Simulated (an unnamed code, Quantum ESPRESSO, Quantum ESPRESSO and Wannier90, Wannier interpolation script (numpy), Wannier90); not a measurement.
# Berry curvature and Hall response of free-standing square Rh monolayer, spacing 2.904 A

Wanted: a Wannier model of free-standing square Rh monolayer, spacing 2.904 A with spin–orbit coupling, checked against the run, and its Hall response.

Calculated with Quantum ESPRESSO and Wannier90; PBE, plane waves, spinors with spin–orbit coupling; Wannier interpolation.

This is a report of a sequence of runs, with most program output left out.

## Step 1: The starting structure

The cell holds 1 atom: 1 Rh. Its edges and angles: a = 2.904 Å, b = 2.904 Å, c = 14.000 Å, α = 90.0°, β = 90.0°, γ = 90.0°. model lattice. Vacuum lies along c.

 

## Step 2: Self-consistent run

Anomalous and spin Hall currents need spin–orbit coupling here, so the states are spinors from the start. The run fixes the density and the energy scale for the windows of the Wannier step. With the coupling on, the direction of the moments lowers the symmetry and decides which components may be finite.

Starting order: parallel moments, majority spin along (0.00, 0.00, 1.00).

scf.in

```
&control
  calculation = 'scf', prefix = 'w', outdir = './tmp', pseudo_dir = './pseudo'
/
&system
  ibrav = 0, nat = 1, ntyp = 1
  ecutwfc = 90
  occupations = 'smearing', smearing = 'fd', degauss = 0.003675
  nbnd = 29
  noncolin = .true., lspinorb = .true.
  starting_magnetization(1) = 0.088, angle1(1) = 0.0000, angle2(1) = 0.0000
/
&electrons
  conv_thr = 1e-09, mixing_beta = 0.2, mixing_mode = 'plain', electron_maxstep = 100
/
CELL_PARAMETERS angstrom
 2.90400000 0.00000000 0.00000000
 0.00000000 2.90400000 0.00000000
 0.00000000 0.00000000 14.00000000
ATOMIC_SPECIES
 Rh 1.0 Rh.upf
ATOMIC_POSITIONS crystal
 Rh 0.00000000 0.00000000 0.50000000
K_POINTS automatic
 7 7 1 0 0 0
```

Started as:

```console
$ OMP_NUM_THREADS=1 mpirun -n 2 pw.x -nk 2 -in scf.in > scf.out
```

Wall time 63 s (2 MPI ranks of Arm Neoverse V2, shared host); 2.1 min of CPU time.

This step gave:

* Fermi energy: -2.051 eV
* magnetization: 0, 0, 1.66 μB
* absolute magnetization: 1.67 μB

Spin moment in the sphere by atom:

| atom | x (μB) | y (μB) | z (μB) | size |
| --- | --- | --- | --- | --- |
| Rh1 | 0.00 | 0.00 | 1.54 | 1.54 |

The run ends ferromagnetic, in the typed pattern.

## Step 3: Reference path

A path that lies mostly off the mesh serves as the test of the interpolation.

bands.in

```
&control
  calculation = 'bands', prefix = 'w', outdir = './tmp', pseudo_dir = './pseudo', verbosity = 'low'
/
&system
  ibrav = 0, nat = 1, ntyp = 1
  ecutwfc = 90
  occupations = 'smearing', smearing = 'fd', degauss = 0.003675
  nbnd = 29
  noncolin = .true., lspinorb = .true.
  starting_magnetization(1) = 0.088, angle1(1) = 0.0000, angle2(1) = 0.0000
/
&electrons
  conv_thr = 1e-09, mixing_beta = 0.2, mixing_mode = 'plain', electron_maxstep = 100, diago_full_acc = .true.
/
CELL_PARAMETERS angstrom
 2.90400000 0.00000000 0.00000000
 0.00000000 2.90400000 0.00000000
 0.00000000 0.00000000 14.00000000
ATOMIC_SPECIES
 Rh 1.0 Rh.upf
ATOMIC_POSITIONS crystal
 Rh 0.00000000 0.00000000 0.50000000
K_POINTS crystal_b
4
 0.00000000 0.00000000 0.00000000 10
 0.00000000 0.50000000 0.00000000 10
 0.50000000 0.50000000 0.00000000 10
 0.00000000 0.00000000 0.00000000 10
```

Started as:

```console
$ OMP_NUM_THREADS=1 mpirun -n 2 pw.x -nk 2 -in bands.in > bands.out
```

Elapsed: 1.8 min, on 2 MPI ranks.

## Step 4: Non-self-consistent run

This interface needs every point of a uniform mesh, without symmetry, and many empty states for the outer window.

nscf.in

```
&control
  calculation = 'nscf', prefix = 'w', outdir = './tmp', pseudo_dir = './pseudo', verbosity = 'low'
/
&system
  ibrav = 0, nat = 1, ntyp = 1
  ecutwfc = 90
  occupations = 'smearing', smearing = 'fd', degauss = 0.003675
  nbnd = 89
  noncolin = .true., lspinorb = .true.
  starting_magnetization(1) = 0.088, angle1(1) = 0.0000, angle2(1) = 0.0000
  nosym = .true., noinv = .true.
/
&electrons
  conv_thr = 1e-09, mixing_beta = 0.2, mixing_mode = 'plain', electron_maxstep = 100, diago_full_acc = .true.
/
CELL_PARAMETERS angstrom
 2.90400000 0.00000000 0.00000000
 0.00000000 2.90400000 0.00000000
 0.00000000 0.00000000 14.00000000
ATOMIC_SPECIES
 Rh 1.0 Rh.upf
ATOMIC_POSITIONS crystal
 Rh 0.00000000 0.00000000 0.50000000
K_POINTS crystal
25
 0.0000000000 0.0000000000 0.0000000000 0.04000000
 0.0000000000 0.2000000000 0.0000000000 0.04000000
 0.0000000000 0.4000000000 0.0000000000 0.04000000
 ... (the rest of the uniform mesh)
```

Started as:

```console
$ OMP_NUM_THREADS=1 mpirun -n 2 pw.x -nk 2 -in nscf.in > nscf.out
```

It took 6.5 min on 2 MPI ranks.

## Step 5: The interface to Wannier90

Overlaps between neighbouring points give spreads and the position operator; the spin matrices serve the spin current.

pw2wan.in

```
&inputpp
  outdir = './tmp', prefix = 'w', seedname = 'w'
  write_mmn = .true., write_amn = .true., write_spn = .true., spn_formatted = .true.
/
```

Started as:

```console
$ OMP_NUM_THREADS=1 mpirun -n 2 pw2wannier90.x -in pw2wan.in > pw2wannier90.out
```

Run time: 50 s. Hardware: 2 MPI ranks.

## Step 6: Wannier90

The subspace is chosen for smoothness across the zone with the frozen states kept; with no localisation steps the functions are the projections of the trial orbitals on that subspace.

w.win

```
num_wann = 18
num_bands = 81
exclude_bands = 1-8
dis_win_max = 25.41
dis_froz_max = 0.95
dis_num_iter = 40
dis_conv_tol = 1e-7
dis_mix_ratio = 0.8
num_iter = 0
conv_tol = 1e-6
conv_window = 4
num_print_cycles = 50
guiding_centres = true
spinors = true
spn_formatted = true
write_u_matrices = true
begin projections
f=0.000000,0.000000,0.500000:s;p;d
end projections
begin unit_cell_cart
ang
 2.90400000 0.00000000 0.00000000
 0.00000000 2.90400000 0.00000000
 0.00000000 0.00000000 14.00000000
end unit_cell_cart
begin atoms_frac
Rh 0.00000000 0.00000000 0.50000000
end atoms_frac
mp_grid = 5 5 1
begin kpoints
 0.0000000000 0.0000000000 0.0000000000
 0.0000000000 0.2000000000 0.0000000000
 0.0000000000 0.4000000000 0.0000000000
 ... (the rest of the uniform mesh)
end kpoints
```

Started as:

```console
$ OMP_NUM_THREADS=1 mpirun -n 2 wannier90.x w > wannier90.out
```

Wannier90's subspace iteration was stopped at its cap, which is common practice; the check of the interpolation is the first test of the model.

This step gave:

```
gauge-invariant spread : 17.41 Å²
diagonal spread        : 4.29e-4 Å²
off-diagonal spread    : 10.99 Å²
total spread           : 28.40 Å²
```

## Step 7: Check of the interpolation

Before any sum the model is held against the path.

w.win

```
(the same file with)
geninterp = true
```

Started as:

```console
$ OMP_NUM_THREADS=1 postw90.x w > geninterp.out
```

Wannier model against the run's bands. Electronic bands along the path, in eV, zero at the Fermi level; # counts the bands kept:

| point | #6 | #7 | #8 | #9 | #10 | #11 | #12 | #13 |
| --- | --- | --- | --- | --- | --- | --- | --- | --- |
| Γ | -0.98 | -0.74 | -0.46 | -0.36 | 0.34 | 0.53 | 1.02 | 2.02 |
| halfway | -1.09 | -0.86 | -0.77 | -0.61 | -0.14 | 0.47 | 0.51 | 5.70 |
| X | -1.06 | -0.70 | -0.04 | 0.14 | 0.58 | 2.37 | 2.51 | 4.15 |
| halfway | -1.16 | -0.72 | -0.55 | -0.22 | 0.32 | 4.36 | 4.60 | 4.65 |
| M | -0.82 | -0.80 | 0.36 | 0.73 | 1.55 | 6.55 | 6.84 | 6.94 |
| halfway | -1.19 | -0.95 | -0.61 | -0.23 | -0.19 | 0.14 | 0.82 | 7.96 |
| Γ | -0.98 | -0.74 | -0.46 | -0.36 | 0.34 | 0.53 | 1.02 | 2.02 |

The same for DFT:

| point | #6 | #7 | #8 | #9 | #10 | #11 | #12 | #13 |
| --- | --- | --- | --- | --- | --- | --- | --- | --- |
| Γ | -0.98 | -0.74 | -0.46 | -0.36 | 0.34 | 0.53 | 1.02 | 2.02 |
| X | -1.05 | -0.70 | -0.04 | 0.14 | 0.58 | 2.27 | 2.40 | 4.12 |
| M | -0.82 | -0.79 | 0.36 | 0.73 | 1.55 | 6.09 | 6.36 | 6.45 |
| Γ | -0.98 | -0.74 | -0.46 | -0.36 | 0.34 | 0.53 | 1.02 | 2.02 |

This step gave:

```
miss along the path near the Fermi energy, r.m.s.  : 0.0068 eV
miss along the path near the Fermi energy, largest : 0.0317 eV
```

## Step 8: Hall conductivity by postw90

postw90 sums the same curvature point by point at zero temperature, here on a coarse mesh as a check of size and sign.

w.win

```
(the same file with)
berry = true
berry_task = ahc
berry_kmesh = 55 55 1
fermi_energy_min = -3.0512
fermi_energy_max = -1.0512
fermi_energy_step = 0.1
```

Started as:

```console
$ OMP_NUM_THREADS=1 mpirun -n 2 postw90.x w > ahc.out
```

T = 0 K, mesh [55, 55, 1]. The anomalous Hall conductivity, xy by shift of the Fermi energy, zero at the Fermi energy typed for the model:

| shift of the Fermi energy (eV) | anomalous Hall conductivity, xy (e²/h) |
| --- | --- |
| -1.000 | -3.21 |
| -0.900 | -4.96 |
| -0.800 | -1.79 |
| -0.700 | -2.07 |
| -0.600 | -0.494 |
| -0.500 | -0.577 |
| -0.400 | -0.198 |
| -0.300 | 0.365 |
| -0.200 | 0.722 |
| -0.100 | 1.42 |
| 0.000 | 1.46 |
| 0.100 | 0.488 |
| 0.200 | 3.01 |
| 0.300 | 1.40 |
| 0.400 | 0.971 |
| 0.500 | 0.283 |
| 0.600 | 0.392 |
| 0.700 | 0.116 |
| 0.800 | 0.093 |
| 0.900 | 0.082 |
| 1.000 | 0.069 |

The scan is centred on the Fermi energy typed for the model. At zero temperature and on this coarse mesh it is a rough check: at zero shift it gives 1.463 against 0.997 from the script's dense sum, whose Fermi energy is moved by +25 meV.

## Step 9: Berry-phase sums

Now the model is summed over the zone. Several meshes show the convergence; the finer ones use the symmetry of the state to skip equivalent points.

A script takes Wannier90's subspace and gauge as they are, with no iterations of its own, and reads the exact spin matrices. Pairs of states closer than 0.02 eV are damped in the spin and orbital sums (the key broadening serves the optics alone). Meshes are rounded to multiples of the Wannier mesh, and the results are averaged over the point group, which imposes its zeros and equalities. The key l_leaves_out drops the listed p shells from the orbital operator. The cell holds 14.0 Å along the normal, vacuum included. Logs give S/cm of that cell; tables and results give the sheet's conductance, and components with a current or field along the normal have no meaning. The axis is that of the majority spin, which the programs print as a positive magnetization.

berry.in

```
seed = w
model = wannier90
reduce_mesh = true
fermi_energy = -2.05118
temperature = 300
threads = 2
electrons = 9
moments = 0.000 0.000 1.539
meshes = 55 55 1  120 120 1  180 180 1
outer_window = -5.77 25.41
frozen_window = -5.77 0.95
l_leaves_out = 2  # p shells of the metals
broadening = 0.05
plane = -0.5 -0.5 -0.0  1 0 0  0 1 0
plane_points = 61
node_window = 0.2
node_mesh = 14
```

Started as:

```console
$ python berry.py berry.in
```

Wall time 4.3 s (2 threads); peak memory 0.13 GiB; 7 s of CPU time.

Counting electrons on the dense mesh moves the Fermi energy by +25 meV from the typed one; the mesh and smearing of the self-consistent run and the miss of the model all enter. All sums of the script use the moved value.

The model follows the run's bands within 1.5 eV of the Fermi energy to 6.8 meV r.m.s. and 32 meV at worst, inside the 50 and 400 meV that were set as limits.

On the meshes from coarse to fine the Hall conductance at 300 K reads 1.022, 0.996 and 0.997 e²/h. The last step changes it by under 1 %, so at the Fermi energy the sum has settled for this model.

On the meshes from coarse to fine the spin Hall component z:xy at 300 K reads 0.450, 0.438 and 0.439 (hbar/e) e²/h. The last step changes it by under 1 %, so at the Fermi energy the sum has settled for this model.

T = 300 K, mesh [180, 180, 1]. The anomalous Hall conductivity, xy by shift of the Fermi energy, zero at the neutral filling:

| shift of the Fermi energy (eV) | anomalous Hall conductivity, xy (e²/h) |
| --- | --- |
| -1.50 | -0.051 |
| -1.40 | -1.11 |
| -1.35 | -1.46 |
| -1.25 | -2.05 |
| -1.20 | -2.04 |
| -1.10 | -2.40 |
| -1.00 | -3.73 |
| -0.95 | -3.75 |
| -0.85 | -2.80 |
| -0.75 | -2.35 |
| -0.70 | -1.37 |
| -0.60 | -0.565 |
| -0.55 | -0.656 |
| -0.45 | -0.524 |
| -0.35 | 0.215 |
| -0.30 | 0.419 |
| -0.20 | 0.886 |
| -0.10 | 1.32 |
| -0.05 | 1.33 |
| 0.00 | 0.997 |
| 0.05 | 0.527 |
| 0.10 | 0.523 |
| 0.20 | 1.76 |
| 0.30 | 1.38 |
| 0.35 | 1.08 |
| 0.45 | 0.647 |
| 0.55 | 0.399 |
| 0.60 | 0.237 |
| 0.70 | 0.12 |
| 0.75 | 0.103 |
| 0.85 | 0.083 |
| 0.95 | 0.072 |
| 1.00 | 0.068 |
| 1.10 | 0.06 |
| 1.20 | 0.055 |
| 1.25 | 0.052 |
| 1.35 | 0.048 |
| 1.40 | 0.047 |
| 1.50 | 0.044 |

Bands and moments of 0 K. Table of anomalous Nernst conductivity, xy by T:

| T (K) | anomalous Nernst conductivity, xy (nA/K) |
| --- | --- |
| 50 | 0.609 |
| 100 | 1.31 |
| 150 | 1.83 |
| 200 | 2.16 |
| 300 | 2.34 |
| 400 | 2.07 |
| 500 | 1.60 |

T = 300 K, mesh [180, 180, 1]. The spin Hall conductivity, z:xy by shift of the Fermi energy, zero at the neutral filling:

| shift of the Fermi energy (eV) | spin Hall conductivity, z:xy ((hbar/e) e²/h) |
| --- | --- |
| -1.50 | -0.196 |
| -1.40 | -0.107 |
| -1.35 | -0.178 |
| -1.25 | -0.549 |
| -1.20 | -0.496 |
| -1.10 | -0.327 |
| -1.00 | 0.031 |
| -0.95 | 0.353 |
| -0.85 | 0.499 |
| -0.75 | 0.396 |
| -0.70 | 0.176 |
| -0.60 | -0.103 |
| -0.55 | -0.164 |
| -0.45 | 0.012 |
| -0.35 | 0.229 |
| -0.30 | 0.291 |
| -0.20 | 0.382 |
| -0.10 | 0.534 |
| -0.05 | 0.567 |
| 0.00 | 0.439 |
| 0.05 | 0.235 |
| 0.10 | 0.236 |
| 0.20 | 0.823 |
| 0.30 | 0.614 |
| 0.35 | 0.434 |
| 0.45 | 0.086 |
| 0.55 | -0.063 |
| 0.60 | 0.031 |
| 0.70 | 0.093 |
| 0.75 | 0.095 |
| 0.85 | 0.092 |
| 0.95 | 0.087 |
| 1.00 | 0.084 |
| 1.10 | 0.079 |
| 1.20 | 0.074 |
| 1.25 | 0.073 |
| 1.35 | 0.069 |
| 1.40 | 0.068 |
| 1.50 | 0.064 |

Sign(Ω) log10(1 + |Ω|/Å²), Ω along z of the filled states over k along [1.0, 0.0, 0.0] and k along [0.0, 1.0, 0.0].

Values, 12 rows by 16 columns, each cell a mean:
```
 0.00  0.00  0.07  0.21  0.05  0.00 -0.18 -0.45 -0.45 -0.18  0.00  0.05  0.21  0.07  0.00  0.00
 0.02  0.03  0.22  0.50  0.03 -0.10 -0.51 -1.37 -1.37 -0.51 -0.10  0.03  0.50  0.22  0.03  0.02
 0.17  0.33  0.65  0.00 -0.28 -0.44 -0.40 -0.68 -0.68 -0.40 -0.44 -0.28  0.00  0.65  0.33  0.17
 0.05  0.04 -0.05 -0.44 -0.17 -0.25 -0.20 -0.17 -0.17 -0.20 -0.25 -0.17 -0.44 -0.05  0.04  0.05
-0.05 -0.26 -0.21 -0.40 -0.20 -0.51 -0.58 -0.36 -0.36 -0.58 -0.51 -0.20 -0.40 -0.21 -0.26 -0.05
-0.30 -1.12 -1.08 -0.53 -0.14 -0.39 -0.19 -0.01 -0.01 -0.19 -0.39 -0.14 -0.53 -1.08 -1.12 -0.30
-0.30 -1.12 -1.08 -0.53 -0.14 -0.39 -0.19 -0.01 -0.01 -0.19 -0.39 -0.14 -0.53 -1.08 -1.12 -0.30
-0.05 -0.26 -0.21 -0.40 -0.20 -0.51 -0.58 -0.36 -0.36 -0.58 -0.51 -0.20 -0.40 -0.21 -0.26 -0.05
 0.05  0.04 -0.05 -0.44 -0.17 -0.25 -0.20 -0.17 -0.17 -0.20 -0.25 -0.17 -0.44 -0.05  0.04  0.05
 0.17  0.33  0.65  0.00 -0.28 -0.44 -0.40 -0.68 -0.68 -0.40 -0.44 -0.28  0.00  0.65  0.33  0.17
 0.02  0.03  0.22  0.50  0.03 -0.10 -0.51 -1.37 -1.37 -0.51 -0.10  0.03  0.50  0.22  0.03  0.02
 0.00  0.00  0.07  0.21  0.05  0.00 -0.18 -0.45 -0.45 -0.18  0.00  0.05  0.21  0.07  0.00  0.00
```
Columns: k along [1.0, 0.0, 0.0] from -0.5 to 0.5; rows upwards: k along [0.0, 1.0, 0.0] from -0.5 to 0.5.

## Step 10: Spin Hall conductivity by postw90

postw90 gives one component by its own formula, as a check of size and sign.

w.win

```
(the same file with)
berry = true
berry_task = shc
shc_method = qiao
berry_kmesh = 55 55 1
shc_alpha = 1
shc_beta = 2
shc_gamma = 3
kubo_adpt_smr = false
kubo_smr_fixed_en_width = 0.05
fermi_energy_min = -3.0512
fermi_energy_max = -1.0512
fermi_energy_step = 0.1
```

Started as:

```console
$ OMP_NUM_THREADS=1 mpirun -n 2 postw90.x w > shc.out
```

T = 0 K, mesh [55, 55, 1]. The spin Hall conductivity, z:xy by shift of the Fermi energy, zero at the Fermi energy typed for the model:

| shift of the Fermi energy (eV) | spin Hall conductivity, z:xy ((hbar/e) e²/h) |
| --- | --- |
| -1.000 | -0.302 |
| -0.900 | 0.789 |
| -0.800 | 0.671 |
| -0.700 | 0.269 |
| -0.600 | -0.069 |
| -0.500 | -0.171 |
| -0.400 | 0.12 |
| -0.300 | 0.276 |
| -0.200 | 0.336 |
| -0.100 | 0.544 |
| 0.000 | 0.656 |
| 0.100 | 0.253 |
| 0.200 | 1.17 |
| 0.300 | 0.685 |
| 0.400 | 0.415 |
| 0.500 | 0.094 |
| 0.600 | -0.049 |
| 0.700 | 0.077 |
| 0.800 | 0.074 |
| 0.900 | 0.066 |
| 1.000 | 0.059 |

The scan is centred on the Fermi energy typed for the model. At zero temperature and on this coarse mesh it is a rough check: at zero shift it gives 0.656 against 0.439 from the script's dense sum, whose Fermi energy is moved by +25 meV.

## Step 11: Size in conductance quanta

The log gives 275.8 S/cm for a cell 14.00 Å high. A sheet's conductance is that value times the height: 275.8 S/cm × 14.00×10⁻⁸ cm = 3.861×10⁻⁵ S. One quantum is e²/h = 3.874×10⁻⁵ S, so the sheet carries 0.997 e²/h, whatever the vacuum. The Fermi energy cuts bands here, so a value near a whole number is no sign of quantisation.

## Step 12: Summary of results

```
state                                                     : ferromagnetic
anomalous Hall conductivity at 300 K, σ_xy                : 0.997 e²/h
anomalous Nernst conductivity at 300 K, α_xy              : 2.34 nA/K
spin Hall conductivity z:xy (spin:current,field) at 300 K : 0.439 (hbar/e) e²/h
Wannier functions                                         : 18, miss along the path 6.8 meV r.m.s. near the Fermi energy
```

**Reading.** At 300 K the intrinsic Hall conductivity of the sheet is 0.997 e²/h. The spin Hall conductivity z:xy is 0.439 (hbar/e) e²/h. A shift of the Fermi energy by ±0.1 eV moves the largest component between 0.523 and 1.33 e²/h, so doping, disorder or another functional can change it much. The curvature is concentrated in small spots (up to 720 Å² on the map), which is why the sums need dense meshes. In the results only the spin Hall component with the spin along the moments is given; where spin–orbit splittings are small, it also hangs on the damping of close pairs (0.02 eV here). Only the intrinsic part is computed; wherever there are carriers, scattering adds side-jump and skew parts of either sign. The typed magnetic state was kept; it was not shown to be the lowest, and a real sample may order otherwise. The atoms were not relaxed.

[Logs and program files are shortened in this print: banners, set-up blocks, solver, clock and traceback lines can be left out without a mark of their own.]

[Logs are printed without paths, hosts, clocks, repeated set-up lines and the standing remarks that a program may print on its own settings, such as how far it seeks lower states.]

[Hosts, paths, dates, database ids (printed as entryN), source tags and the programs' standing remarks are cut or masked in the printed files.]

[Where a cell is said to come from a database of computed structures, the database is the Materials Project.]

[Lattice constants of own cells that a recipe calls measured were typed without a cited source.]

[This study's Quantum ESPRESSO runs used version 7.5.]
